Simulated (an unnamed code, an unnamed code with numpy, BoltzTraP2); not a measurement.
# Band extrema and thermoelectric coefficients of RbCuBr2 (invented, started as alpha-NaFeO2), part 2 of 2

Aim: where do the bands of RbCuBr2 (invented, started as alpha-NaFeO2) have their extrema, how heavy are electrons and holes, and what Seebeck coefficient follows?

unnamed code; DFT PBE, scalar-relativistic, plane waves, PAW.

So far, gap on the ground-state mesh (eV): step 2 (a first look on a coarse mesh) 1.14; step 3 (relaxing cell and atoms) 1.05; step 4 (relaxing cell and atoms, k-mesh 9×9×9, smearing width 0.02 eV) 1.05; step 7 (k-mesh 9×9×9, smearing width 0.01 eV, other band count) 1.05.

## 8. Transport from the interpolated bands

The bands are interpolated by star functions and summed on a fine mesh. With rigid bands and one relaxation time τ, the Seebeck coefficient is free of τ and the conductivities scale with it.

This step: DFT PBE, scalar-relativistic, plane waves, PAW (unnamed code with numpy post-processing).

Numbers from this step:

```
hole density-of-states mass at 300 K     : 8.17 m_e, all valleys
electron density-of-states mass at 300 K : 0.297 m_e, all valleys; rough where light
gap used                                 : 1.049 eV
```

Rigid bands, constant relaxation time; rows that the mesh does not resolve are left out; y agrees with x. Transport, by row, the first 40 of 47 rows:

| T (K) | doping (cm^-3, + holes) | mu - E_VBM (eV) | S x (uV/K) | S z (uV/K) | sigma/tau x (1/(Ω m s)) | sigma/tau z (1/(Ω m s)) | kappa_e/tau x (W/(m K s)) | kappa_e/tau z (W/(m K s)) | S² sigma/tau x (W/(m K² s)) | S² sigma/tau z (W/(m K² s)) | R_H, B along z (cm³/C) | Lorenz number (1e-8 V²/K²) | conductivity mass (m_e) | minority/majority carriers | mean S with tau ~ 1/DOS (uV/K) |
| --- | --- | --- | --- | --- | --- | --- | --- | --- | --- | --- | --- | --- | --- | --- | --- |
| 300 | -1.00e21 | 1.961 | -11.2 | -5.8 | 5.68e19 | 3.99e19 | 4.15e14 | 2.87e14 | 7.08e9 | 1.35e9 | -0.00621 | 2.43 | 0.551 | 6.60e-34 | 3.6 |
| 300 | -3.00e20 | 1.53 | -22 | -20.4 | 2.29e19 | 1.88e19 | 1.66e14 | 1.36e14 | 1.10e10 | 7.80e9 | -0.0208 | 2.41 | 0.393 | 3.90e-26 | -7.9 |
| 300 | -1.00e20 | 1.296 | -42.8 | -41.6 | 8.71e18 | 7.45e18 | 6.16e13 | 5.26e13 | 1.60e10 | 1.29e10 | -0.0625 | 2.36 | 0.34 | 9.90e-22 | -23.3 |
| 300 | -3.00e19 | 1.16 | -88.4 | -87.4 | 2.80e18 | 2.45e18 | 1.84e13 | 1.60e13 | 2.19e10 | 1.87e10 | -0.208 | 2.18 | 0.315 | 6.50e-19 | -58.4 |
| 300 | -1.00e19 | 1.093 | -155.3 | -154.1 | 9.57e17 | 8.43e17 | 5.77e12 | 5.05e12 | 2.31e10 | 2.00e10 | -0.625 | 2.01 | 0.307 | 2.50e-17 | -116.4 |
| 300 | -3.00e18 | 1.048 | -246.8 | -245.8 | 2.90e17 | 2.56e17 | 1.66e12 | 1.45e12 | 1.76e10 | 1.55e10 | -2.08 | 1.9 | 0.304 | 4.90e-16 | -202 |
| 300 | -1.00e18 | 1.015 | -337.6 | -336.9 | 9.68e16 | 8.56e16 | 5.44e11 | 4.74e11 | 1.10e10 | 9.72e9 | -6.25 | 1.86 | 0.303 | 5.30e-15 | -290.5 |
| 300 | -1.00e17 | 0.9533 | -534.3 | -533.6 | 9.69e15 | 8.57e15 | 5.39e10 | 4.70e10 | 2.77e9 | 2.44e9 | -62.5 | 1.85 | 0.302 | 5.70e-13 | -485.9 |
| 300 | 1.00e17 | 0.2243 | 972.9 | 934 | 8.82e14 | 1.54e14 | 4.08e9 | 6.84e8 | 8.35e8 | 1.34e8 | 79.1 | 1.54 | 4.41 | 5.70e-13 | 874.5 |
| 300 | 1.00e18 | 0.1648 | 774.5 | 735.6 | 8.82e15 | 1.54e15 | 4.08e10 | 6.84e9 | 5.29e9 | 8.34e8 | 7.91 | 1.54 | 4.41 | 5.70e-15 | 676.1 |
| 300 | 3.00e18 | 0.1364 | 679.8 | 641 | 2.65e16 | 4.62e15 | 1.22e11 | 2.05e10 | 1.22e10 | 1.90e9 | 2.64 | 1.54 | 4.41 | 6.40e-16 | 581.5 |
| 300 | 1.00e19 | 0.1052 | 576.3 | 537.5 | 8.81e16 | 1.54e16 | 4.07e11 | 6.83e10 | 2.93e10 | 4.44e9 | 0.79 | 1.53 | 4.41 | 5.70e-17 | 478 |
| 300 | 3.00e19 | 0.0766 | 482.1 | 443.4 | 2.64e17 | 4.58e16 | 1.22e12 | 2.04e11 | 6.13e10 | 9.00e9 | 0.263 | 1.53 | 4.43 | 6.30e-18 | 383.9 |
| 300 | 1.00e20 | 0.0448 | 380.1 | 341.8 | 8.70e17 | 1.49e17 | 3.99e12 | 6.71e11 | 1.26e11 | 1.74e10 | 0.0787 | 1.53 | 4.48 | 5.50e-19 | 282.2 |
| 300 | 3.00e20 | 0.0146 | 289.9 | 252.8 | 2.54e18 | 4.20e17 | 1.15e13 | 1.94e12 | 2.13e11 | 2.68e10 | 0.026 | 1.51 | 4.62 | 5.70e-20 | 193.1 |
| 300 | 1.00e21 | -0.0219 | 198 | 165.5 | 7.79e18 | 1.17e18 | 3.36e13 | 5.79e12 | 3.05e11 | 3.20e10 | 0.00749 | 1.45 | 5.05 | 4.20e-21 | 107.7 |
| 600 | -1.00e21 | 1.955 | -22.5 | -9.6 | 5.64e19 | 3.90e19 | 8.16e14 | 5.21e14 | 2.85e10 | 3.63e9 | -0.00624 | 2.37 | 0.557 | 9.40e-17 | 7.3 |
| 600 | -3.00e20 | 1.523 | -43.8 | -40.6 | 2.26e19 | 1.85e19 | 3.19e14 | 2.57e14 | 4.35e10 | 3.05e10 | -0.0209 | 2.34 | 0.398 | 1.30e-12 | -16.5 |
| 600 | -1.00e20 | 1.286 | -82.9 | -80.6 | 8.57e18 | 7.30e18 | 1.13e14 | 9.50e13 | 5.89e10 | 4.74e10 | -0.0626 | 2.19 | 0.346 | 3.90e-10 | -48.7 |
| 600 | -3.00e19 | 1.139 | -153.4 | -151.3 | 2.73e18 | 2.36e18 | 3.28e13 | 2.80e13 | 6.42e10 | 5.42e10 | -0.209 | 1.99 | 0.324 | 2.20e-8 | -110.9 |
| 600 | -1.00e19 | 1.055 | -235.7 | -233.7 | 9.27e17 | 8.09e17 | 1.06e13 | 9.07e12 | 5.15e10 | 4.42e10 | -0.625 | 1.89 | 0.317 | 3.40e-7 | -188.6 |
| 600 | -3.00e18 | 0.9824 | -334.7 | -332.8 | 2.80e17 | 2.45e17 | 3.12e12 | 2.68e12 | 3.14e10 | 2.71e10 | -2.08 | 1.85 | 0.315 | 4.60e-6 | -285.4 |
| 600 | -1.00e18 | 0.9226 | -428 | -426.1 | 9.36e16 | 8.18e16 | 1.04e12 | 8.89e11 | 1.71e10 | 1.49e10 | -6.25 | 1.83 | 0.314 | 4.40e-5 | -377.9 |
| 600 | -1.00e17 | 0.8024 | -624.8 | -623.4 | 9.41e15 | 8.23e15 | 1.10e11 | 9.01e10 | 3.67e9 | 3.20e9 | -62.2 | 1.91 | 0.314 | 0.0045 | -575 |
| 600 | 1.00e17 | 0.523 | 885.4 | 365 | 5.71e14 | 1.16e14 | 1.10e11 | 7.02e10 | 4.48e8 | 15500000 | -3.26 | 38.4 | 6.74 | 0.0045 | -940.8 |
| 600 | 1.00e18 | 0.4042 | 844.2 | 839.6 | 5.27e15 | 7.91e14 | 3.34e10 | 1.60e10 | 3.76e9 | 5.58e8 | 8.44 | 1.22 | 7.46 | 4.60e-5 | 503.8 |
| 600 | 3.00e18 | 0.3474 | 751.1 | 753.9 | 1.58e16 | 2.36e15 | 6.89e10 | 2.09e10 | 8.91e9 | 1.34e9 | 2.84 | 0.779 | 7.47 | 5.10e-6 | 659.4 |
| 600 | 1.00e19 | 0.2851 | 647.5 | 651.2 | 5.26e16 | 7.87e15 | 2.18e11 | 5.94e10 | 2.21e10 | 3.34e9 | 0.854 | 0.729 | 7.47 | 4.50e-7 | 590.1 |
| 600 | 3.00e19 | 0.2282 | 552.9 | 556.7 | 1.58e17 | 2.36e16 | 6.49e11 | 1.75e11 | 4.82e10 | 7.30e9 | 0.285 | 0.724 | 7.48 | 5.00e-8 | 497.4 |
| 600 | 1.00e20 | 0.1656 | 449.2 | 453.5 | 5.23e17 | 7.80e16 | 2.15e12 | 5.80e11 | 1.06e11 | 1.60e10 | 0.0852 | 0.723 | 7.52 | 4.50e-9 | 394.4 |
| 600 | 3.00e20 | 0.1078 | 354.8 | 360.2 | 1.55e18 | 2.30e17 | 6.36e12 | 1.72e12 | 1.95e11 | 2.98e10 | 0.0283 | 0.722 | 7.62 | 4.90e-10 | 301.3 |
| 600 | 1.00e21 | 0.0422 | 251.6 | 261 | 4.95e18 | 7.25e17 | 2.02e13 | 5.49e12 | 3.13e11 | 4.94e10 | 0.00836 | 0.719 | 7.96 | 4.10e-11 | 202.7 |
| 900 | -3.00e20 | 1.512 | -65.2 | -59.8 | 2.23e19 | 1.81e19 | 4.51e14 | 3.52e14 | 9.45e10 | 6.46e10 | -0.021 | 2.23 | 0.405 | 5.60e-8 | -26.4 |
| 900 | -1.00e20 | 1.269 | -117.7 | -114 | 8.36e18 | 7.06e18 | 1.56e14 | 1.28e14 | 1.16e11 | 9.18e10 | -0.0628 | 2.06 | 0.355 | 3.90e-6 | -73.6 |
| 900 | -3.00e19 | 1.105 | -199.8 | -196.6 | 2.64e18 | 2.27e18 | 4.58e13 | 3.81e13 | 1.05e11 | 8.77e10 | -0.209 | 1.91 | 0.336 | 1.10e-4 | -150.5 |
| 900 | -1.00e19 | 0.9979 | -287 | -284 | 8.96e17 | 7.73e17 | 1.51e13 | 1.26e13 | 7.38e10 | 6.24e10 | -0.626 | 1.85 | 0.33 | 0.0013 | -235.4 |
| 900 | -3.00e18 | 0.8976 | -386 | -383.8 | 2.74e17 | 2.37e17 | 4.89e12 | 3.86e12 | 4.09e10 | 3.49e10 | -2.06 | 1.93 | 0.328 | 0.015 | -334.2 |
| 900 | -1.00e18 | 0.8184 | -464.7 | -467.4 | 1.02e17 | 8.82e16 | 2.64e12 | 1.56e12 | 2.21e10 | 1.93e10 | -5.5 | 2.6 | - | 0.11 | -418.6 |
| 900 | -1.00e17 | 0.7441 | -507.6 | -541.5 | 4.07e16 | 3.44e16 | 3.10e12 | 9.54e11 | 1.05e10 | 1.01e10 | -13.5 | 6.87 | - | 0.77 | -502.5 |
| 900 | 1.00e17 | 0.7239 | -500.5 | -557.9 | 3.21e16 | 2.66e16 | 3.62e12 | 9.49e11 | 8.04e9 | 8.29e9 | -16.7 | 10 | - | 0.77 | -529.9 |

Mean of the diagonal. The Seebeck coefficient by p-type doping:

| p-type doping (cm^-3) | 300 K (μV/K) | 600 K (μV/K) | 900 K (μV/K) |
| --- | --- | --- | --- |
| 1.0e17 | 960 | 712 | -520 |
| 1.0e18 | 762 | 843 | -366 |
| 3.0e18 | 667 | 752 | 141 |
| 1.0e19 | 563 | 649 | 555 |
| 3.0e19 | 469 | 554 | 566 |
| 1.0e20 | 367 | 451 | 476 |
| 3.0e20 | 278 | 357 | 383 |
| 1.0e21 | 187 | 255 | 279 |

The density of states has structure finer than the step of the table below, so its rows give means over 0.1 eV, whole bins alone (the curve runs from -1.5 to 2.54 eV). Peaks (eV: height): -0.76: 48.8, -0.66: 64.9, -0.24: 38.3, -0.12: 18.4.

The density of states by energy, zero at the valence-band maximum; means over each step:

| energy (eV) | density of states (states/eV/cell) |
| --- | --- |
| -0.9 | 0 |
| -0.8 | 12.7 |
| -0.7 | 28.1 |
| -0.6 | 19.2 |
| -0.5 | 0 |
| -0.4 | 0.0281 |
| -0.3 | 8.72 |
| -0.2 | 16.9 |
| -0.1 | 13.2 |
| 0.0 | 1.14 |
| 0.1 | 0 |
| 0.2 | 0 |
| 0.3 | 0 |
| 0.4 | 0 |
| 0.5 | 0 |
| 0.6 | 0 |
| 0.7 | 0 |
| 0.8 | 0 |
| 0.9 | 0 |
| 1.0 | 6.5e-4 |
| 1.1 | 0.0268 |
| 1.2 | 0.0539 |
| 1.3 | 0.0741 |
| 1.4 | 0.0954 |
| 1.5 | 0.117 |
| 1.6 | 0.142 |
| 1.7 | 0.169 |
| 1.8 | 0.199 |
| 1.9 | 0.237 |
| 2.0 | 0.285 |
| 2.1 | 0.356 |
| 2.2 | 0.442 |
| 2.3 | 0.487 |
| 2.4 | 0.544 |

The hot, lightly doped rows show conduction by both carriers. Its onset is set by the gap, which a semilocal level does not get right.

Settings: bands on 18×18×18 points, 3243 star functions (5 a point), sums on 120×120×120; no shift of the gap.

The thermal density-of-states mass of electrons, 0.30 mₑ, agrees with 0.29 mₑ from the curvature and the valley count.

## 9. BoltzTraP2

A public code on the same bands checks the own sums.

This step: DFT PBE, scalar-relativistic, plane waves, PAW; rigid bands, constant relaxation time (BoltzTraP2 26.3.1).

On the command line:

```console
> btp2 -vv -n 2 interpolate -m 5 -e -0.1 -E 0.1 boltztrap.boltztrap
> btp2 -vv -n 2 integrate interpolation.bt2 300:1000:300
```

Elapsed: 5.2 s, on 2 threads of Intel Xeon 6975P-C (Granite Rapids), shared host; peak memory 1.1 GiB; 6.4 s of CPU time.

Resolved: 1.6 or more steps of the interpolation mesh to the thermal or Fermi wavevector, and some 400 points in the thermal shell; interpolated between the rows of .condtens and .halltens to the stated doping; y agrees with x. Transport, by row:

| T (K) | doping (cm^-3, + holes) | mu - E_VBM (eV) | S x (uV/K) | S z (uV/K) | sigma/tau x (1/(Ω m s)) | sigma/tau z (1/(Ω m s)) | kappa_e/tau x (W/(m K s)) | kappa_e/tau z (W/(m K s)) | R_H xyz, B along z (cm³/C) | resolved by the mesh |
| --- | --- | --- | --- | --- | --- | --- | --- | --- | --- | --- |
| 300 | -1.00e21 | 1.962 | -15.4 | -5.1 | 5.67e19 | 3.99e19 | 4.20e14 | 2.89e14 | -0.00622 | yes |
| 300 | -3.00e20 | 1.529 | -17.8 | -20.2 | 2.29e19 | 1.88e19 | 1.66e14 | 1.36e14 | -0.0208 | yes |
| 300 | -1.00e20 | 1.296 | -42.6 | -43.2 | 8.76e18 | 7.51e18 | 6.03e13 | 5.26e13 | -0.0622 | yes |
| 300 | -3.00e19 | 1.159 | -88 | -87.9 | 2.82e18 | 2.43e18 | 1.84e13 | 1.59e13 | -0.207 | no |
| 300 | -1.00e19 | 1.093 | -155.7 | -153.2 | 9.61e17 | 8.38e17 | 5.80e12 | 5.08e12 | -0.622 | no |
| 300 | -1.00e18 | 1.014 | -337.1 | -337.9 | 9.68e16 | 8.45e16 | 5.54e11 | 4.63e11 | -6.25 | no |
| 300 | 1.00e18 | 0.1651 | 772.9 | 735.1 | 8.83e15 | 1.54e15 | 4.16e10 | 6.88e9 | 7.99 | yes |
| 300 | 1.00e19 | 0.1055 | 574.8 | 537 | 8.82e16 | 1.53e16 | 4.15e11 | 6.87e10 | 0.798 | yes |
| 300 | 3.00e19 | 0.0769 | 480.7 | 443 | 2.64e17 | 4.56e16 | 1.24e12 | 2.05e11 | 0.266 | yes |
| 300 | 1.00e20 | 0.0451 | 378.9 | 341.5 | 8.70e17 | 1.48e17 | 4.06e12 | 6.74e11 | 0.0794 | yes |
| 300 | 3.00e20 | 0.0148 | 289.1 | 252.7 | 2.54e18 | 4.18e17 | 1.16e13 | 1.94e12 | 0.0261 | yes |
| 300 | 1.00e21 | -0.0219 | 197.6 | 165.6 | 7.78e18 | 1.16e18 | 3.37e13 | 5.79e12 | 0.00752 | yes |
| 600 | -1.00e21 | 1.955 | -22.7 | -9.6 | 5.65e19 | 3.90e19 | 8.16e14 | 5.20e14 | -0.00622 | yes |
| 600 | -3.00e20 | 1.523 | -43.8 | -40.5 | 2.26e19 | 1.85e19 | 3.18e14 | 2.57e14 | -0.0209 | yes |
| 600 | -1.00e20 | 1.286 | -83 | -80.7 | 8.54e18 | 7.33e18 | 1.13e14 | 9.47e13 | -0.0628 | yes |
| 600 | -3.00e19 | 1.139 | -152.7 | -152.1 | 2.73e18 | 2.36e18 | 3.28e13 | 2.80e13 | -0.208 | yes |
| 600 | -1.00e19 | 1.054 | -235.2 | -234.2 | 9.30e17 | 8.05e17 | 1.06e13 | 9.08e12 | -0.624 | yes |
| 600 | -1.00e18 | 0.9221 | -427.5 | -426.5 | 9.38e16 | 8.14e16 | 1.03e12 | 8.88e11 | -6.24 | yes |
| 600 | 1.00e18 | 0.4043 | 843.8 | 839.4 | 5.28e15 | 7.91e14 | 3.33e10 | 1.57e10 | 8.48 | yes |
| 600 | 1.00e19 | 0.2852 | 647.1 | 651 | 5.27e16 | 7.87e15 | 2.19e11 | 5.93e10 | 0.859 | yes |
| 600 | 3.00e19 | 0.2283 | 552.5 | 556.5 | 1.58e17 | 2.36e16 | 6.54e11 | 1.76e11 | 0.286 | yes |
| 600 | 1.00e20 | 0.1657 | 448.8 | 453.3 | 5.24e17 | 7.80e16 | 2.17e12 | 5.82e11 | 0.0857 | yes |
| 600 | 3.00e20 | 0.1079 | 354.4 | 360.1 | 1.55e18 | 2.30e17 | 6.41e12 | 1.72e12 | 0.0284 | yes |
| 600 | 1.00e21 | 0.0423 | 251.3 | 260.9 | 4.95e18 | 7.24e17 | 2.03e13 | 5.50e12 | 0.00839 | yes |
| 900 | -1.00e21 | 1.945 | -33.9 | -12.2 | 5.57e19 | 3.75e19 | 1.18e15 | 6.79e14 | -0.00627 | yes |
| 900 | -3.00e20 | 1.512 | -65.2 | -59.6 | 2.23e19 | 1.80e19 | 4.51e14 | 3.52e14 | -0.021 | yes |
| 900 | -1.00e20 | 1.269 | -117.7 | -113.9 | 8.34e18 | 7.08e18 | 1.56e14 | 1.28e14 | -0.0629 | yes |
| 900 | -3.00e19 | 1.105 | -199.4 | -197 | 2.64e18 | 2.27e18 | 4.59e13 | 3.80e13 | -0.209 | yes |
| 900 | -1.00e19 | 0.9975 | -286.5 | -284.5 | 8.97e17 | 7.72e17 | 1.51e13 | 1.26e13 | -0.626 | yes |
| 900 | -1.00e18 | 0.8182 | -464 | -467.7 | 1.03e17 | 8.81e16 | 2.66e12 | 1.57e12 | -5.48 | yes |
| 900 | 1.00e18 | 0.6502 | -266 | -561.3 | 1.61e16 | 1.09e16 | 6.49e12 | 1.46e12 | -25.6 | yes |
| 900 | 1.00e19 | 0.4813 | 614.4 | 430 | 3.76e16 | 6.94e15 | 2.83e12 | 2.09e12 | 0.358 | yes |
| 900 | 3.00e19 | 0.3961 | 568.5 | 560.5 | 1.09e17 | 1.76e16 | 1.32e12 | 9.16e11 | 0.305 | yes |
| 900 | 1.00e20 | 0.3024 | 470.4 | 487.7 | 3.60e17 | 5.74e16 | 1.57e12 | 6.15e11 | 0.0982 | yes |
| 900 | 3.00e20 | 0.2163 | 376 | 396.1 | 1.07e18 | 1.70e17 | 3.93e12 | 1.17e12 | 0.0329 | yes |
| 900 | 1.00e21 | 0.1198 | 271.4 | 293.5 | 3.45e18 | 5.52e17 | 1.24e13 | 3.54e12 | 0.00984 | yes |

Where its mesh resolves the carriers it lies within 3 µV/K of the own sums, in the mean over directions.

## 10. What came out

| Quantity | Value |
| --- | --- |
| gap | 1.049 eV, indirect |
| valence-band maximum | T |
| conduction-band minimum | Γ |
| electron masses (mₑ) | 0.282, 0.283, 0.317 |
| hole masses along [100], from the top branch down (mₑ) | 3.2, 0.795 |
| hole masses along [001], from the top branch down (mₑ) | 5.67, 5.67 |
| Seebeck coefficient at 300 K, n-type 1e19 cm⁻³ (x, y, z) | -155, -155, -154 µV/K |
| Seebeck coefficient at 300 K, p-type 1e19 cm⁻³ (x, y, z) | 576, 576, 538 µV/K |

What this shows: RbCuBr2 (invented, started as alpha-NaFeO2) has an indirect gap of 1.05 eV at this level, from T to Γ, with conductivity masses of 0.29 mₑ (from the curvature) for electrons and 4.4 mₑ (thermal average) for holes. The conduction valley is nearly isotropic. The valence top is 2-fold degenerate, so holes have several branches whose masses depend on direction. At 1e20 cm⁻³ and 300 K the power factor over τ is larger for holes, by a factor of 6; equal relaxation times are assumed, which favours heavy bands. At low doping and high temperature, carriers excited across this gap cut the Seebeck coefficient and raise the Lorenz number. BoltzTraP2 and the finer own interpolation differ by 0 µV/K in the median over 32 shared points, 3 at most. Between 1e17 and 1e18 cm⁻³ the Seebeck coefficient of holes falls by 198 µV/K, the (k/e) ln 10 = 198 µV/K a decade of a non-degenerate gas. At 300 K and 1e18 cm⁻³ the holes give a Lorenz number of 1.54e-8 V²/K², against 1.86e-8 for one parabolic band: bands that are flat along one direction or narrow against kT pull it down (1.49e-8 in two dimensions). Holes this heavy tend to trap themselves as small polarons, for which band transport fails. Semilocal functionals usually give gaps that are too small, and light masses that are too light along with them. Spin–orbit coupling is left out, which can shift and split bands of the heavier elements. The structure was built on a prototype and is not known to exist; its stability against other structures was not tested. The strained cells run in the unnamed code gave a negative elastic constant or turned metallic, so no strain derivatives are taken from them. A zone-centre mode is imaginary: this structure is unstable and would distort. An elastic constant combination is negative: this structure is mechanically unstable.

[Launcher and loader lines and one remark on files are left out of these logs.]

[Logs are printed without paths, hosts, clocks, repeated set-up lines and the standing remarks that a program may print on its own settings, such as how far it seeks lower states.]

[Hosts, paths, dates, database ids (printed as entryN), source tags and the programs' standing remarks are cut or masked in the printed files.]
